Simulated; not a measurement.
# Simulated STM of W(100)-(2x1) missing row, part 2 of 2

Aim: Tersoff-Hamann images and vacuum spectra of W(100)-(2x1) missing row.

Plane-wave DFT, PBE, built-in PAW (the session's first sound run).

So far, work function, upper face (eV): step 2 (relaxation) 3.79; step 3 (band densities for the images) 3.76.

## 4. Another functional: hamiltonian.xc = "r2scan"

This step: plane-wave DFT, r2SCAN, built-in PAW; Tersoff-Hamann images, but for the change named below.

The geometry is kept and the functional is r2SCAN; other changes against the main runs: but for the change named below files and cutoff 420 → 500.

input.yaml

```yaml
crystal:
  lattice:
    - [6.32, 0.0, 0.0]
    - [0.0, 3.16, 0.0]
    - [0.0, 0.0, 23.32]
  atoms:
    - { symbol: W, position: [0.0, 0.0, 0.3644939966] }
    - { symbol: W, position: [0.5, 0.0, 0.3644939966] }
    - { symbol: W, position: [0.25, 0.5, 0.4322469983] }
    - { symbol: W, position: [0.75, 0.5, 0.4322469983] }
    - { symbol: W, position: [0.0, 0.0, 0.5012345522] }
    - { symbol: W, position: [0.5, 0.0, 0.5022702465] }
    - { symbol: W, position: [0.2470016149, 0.5, 0.5689961356] }
    - { symbol: W, position: [0.7529983851, 0.5, 0.5689961356] }
    - { symbol: W, position: [0.0, 0.0, 0.6277141038] }
kpoints:
  mp_grid: { grid: [10, 20, 1] }
hamiltonian:
  xc: r2scan
scf:
  occupations: { method: fermi_dirac, width: 0.05 }
  convergence: { dr2_threshold: 1.0e-09 }
  n_extra_bands: 20
efield:
  axis: 3
  dipole_correction: true
  ramp_position: 0.97
  ramp_width: 0.06
output:
  band_densities: [{ e_range: [-0.7, 0] }, { e_range: [0, 0.7] }]
  write_potential: true
  write_density: true
  volumetric_format: npy
```

On the command line:

```console
dft run input.yaml --threads 4 --pin off --max-ram 6144MiB --backend cpu --events-out ev --progress --plain --runs-dir out
```

Wall time 5.8 min (4 threads of Arm Neoverse N1, shared host); peak memory 4.1 GiB.

Numbers from this step:

- energy at zero smearing: -93564.4145 eV
- work function, upper face: 3.744 eV
- work function, lower face: 4.138 eV
- dipole along the normal: 0.04350 e·Å
- decay constant at -0.7 V: 1.099 Å⁻¹
- corrugation at -0.7 V, setpoint from 2.5 Å: 1.349 Å
- decay constant at +0.7 V: 0.9872 Å⁻¹
- step between the vacuum levels: -0.3941 eV

The work function comes to 3.74 eV, -0.01 eV from the first level.

## 5. Another functional: hamiltonian.xc = "rpbe"

This step: plane-wave DFT, RPBE, built-in PAW; Tersoff-Hamann images, but for the change named below.

The geometry is kept and the functional is RPBE; other changes against the main runs: but for the change named below files.

Edit input.yaml of step 4 so:

```diff
@@ -18,3 +18,3 @@
 hamiltonian:
-  xc: r2scan
+  xc: rpbe
 scf:
```

Elapsed: 3.1 min, on 4 threads; peak memory 2.8 GiB; 12 min of CPU time.

Numbers from this step:

```yaml
energy_at_zero_smearing: -93568.2222 eV
work_function_upper_face: 3.611 eV
work_function_lower_face: 4.010 eV
dipole_along_the_normal: 0.04400 e·Å
decay_constant_at_minus_0p7_v: 1.035 Å⁻¹
decay_constant_at_plus_0p7_v: 0.9279 Å⁻¹
step_between_the_vacuum_levels: -0.3987 eV
```

The work function comes to 3.61 eV, -0.14 eV from the first level.

## 6. A changed input

This step: plane-wave DFT, PBE, built-in PAW; Tersoff-Hamann images.

A run with a changed input: it repeats the earlier run that gave the images with kpoints.mp_grid.grid from [10, 20, 1] to [3, 5, 1]; its output block differs too.

Edit input.yaml of step 5 so:

```diff
@@ -16,5 +16,5 @@
 kpoints:
-  mp_grid: { grid: [10, 20, 1] }
+  mp_grid: { grid: [3, 5, 1] }
 hamiltonian:
-  xc: rpbe
+  xc: pbe
 scf:
```

Wall time 17 s (4 threads); peak memory 1.1 GiB.

```tsv
quantity	this run	earlier run	difference
work function, upper face (eV)	3.756	3.756	3.1e-4
work function, lower face (eV)	4.075	4.160	-0.085
dipole along the normal (e·Å)	0.03519	0.04461	-0.0094
decay constant at -0.7 V (Å⁻¹)	1.092	1.067	0.025
decay constant at +0.7 V (Å⁻¹)	0.9569	0.9646	-0.0077
```

What moves beyond 0.01 in its unit (for the dipole 0.5 % and 5e-5 e·Å): dipole along the normal (-0.00941 e·Å), work function, lower face (-0.085 eV) and decay constant at -0.7 V (+0.0245 Å⁻¹).

The change shows in the results, which are not taken further.

## 7. Varying the input

Another changed input: it repeats the earlier run that gave the images with efield.dipole_correction from true to false and efield.amplitude to 0.05; its output block differs too.

Edit input.yaml of step 6 so:

```diff
@@ -16,3 +16,3 @@
 kpoints:
-  mp_grid: { grid: [3, 5, 1] }
+  mp_grid: { grid: [10, 20, 1] }
 hamiltonian:
@@ -25,5 +25,6 @@
   axis: 3
-  dipole_correction: true
+  dipole_correction: false
   ramp_position: 0.97
   ramp_width: 0.06
+  amplitude: 0.05
 output:
```

Elapsed: 3 min, on 4 threads; peak memory 2.8 GiB.

```tsv
quantity	this run	earlier run	difference
dipole along the normal (e·Å)	0.1710	0.04461	0.13
decay constant at -0.7 V (Å⁻¹)	1.115	1.067	0.048
decay constant at +0.7 V (Å⁻¹)	1.014	0.9646	0.050
```

The applied field differs between the two, so the dipoles differ in any case.

With the dipole correction off, the periodic images add a field of their own to the typed one.

Besides the dipole, what moves beyond 0.01 in its unit (for the dipole 0.5 % and 5e-5 e·Å): decay constant at +0.7 V (+0.0496 Å⁻¹) and decay constant at -0.7 V (+0.0479 Å⁻¹).

These numbers are not those of the isolated slab.

## 8. Summary of results

```json
{
 "work function": "3.76 eV",
 "filled states, sample bias -0.2 V, setpoint the mean density at 4 Å": "corrugation 0.75 Å, highest 1.6 Å off the nearest upper atom (W)",
 "filled states, sample bias -0.7 V, setpoint the mean density at 4 Å": "corrugation 0.72 Å, highest 1.6 Å off the nearest upper atom (W)",
 "filled states, sample bias -1.5 V, setpoint the mean density at 4 Å": "corrugation 0.84 Å, highest 1.6 Å off the nearest upper atom (W)",
 "empty states, sample bias +0.2 V, setpoint the mean density at 2.5 Å": "corrugation 1.2 Å, highest 1.6 Å off the nearest upper atom (W)",
 "empty states, sample bias +0.2 V, setpoint the mean density at 4 Å": "corrugation 0.61 Å, highest 1.6 Å off the nearest upper atom (W)",
 "empty states, sample bias +0.7 V, setpoint the mean density at 4 Å": "corrugation 1.1 Å, highest over W",
 "empty states, sample bias +1.5 V, setpoint the mean density at 4 Å": "corrugation 1.3 Å, highest over W"
}
```

What this shows: The bright spots lie over a site between the upper atoms in the filled states and over a site between the upper atoms or, by bias and height, over W in the empty states, with corrugations from 0.61 to 1.3 Å. Between 3 and 5 Å the density falls as exp(−2κz) with κ from 0.93 to 1.10 Å⁻¹, so the current drops by a factor of 6.4 to 9.1 per ångström. The Tersoff-Hamann model takes an s-wave tip and leaves out forces between tip and sample. Images nearer than 3 Å are at the edge of what it can describe. The in-plane cell was held at the value typed in, not relaxed. Spin-orbit coupling is left out, which matters for the bands of elements this heavy.

[Logs are printed without paths, hosts, clocks, repeated set-up lines and the standing remarks that a program may print on its own settings, such as how far it seeks lower states.]

[Hosts, paths, dates, database ids (printed as entryN), source tags and the programs' standing remarks are cut or masked in the printed files.]
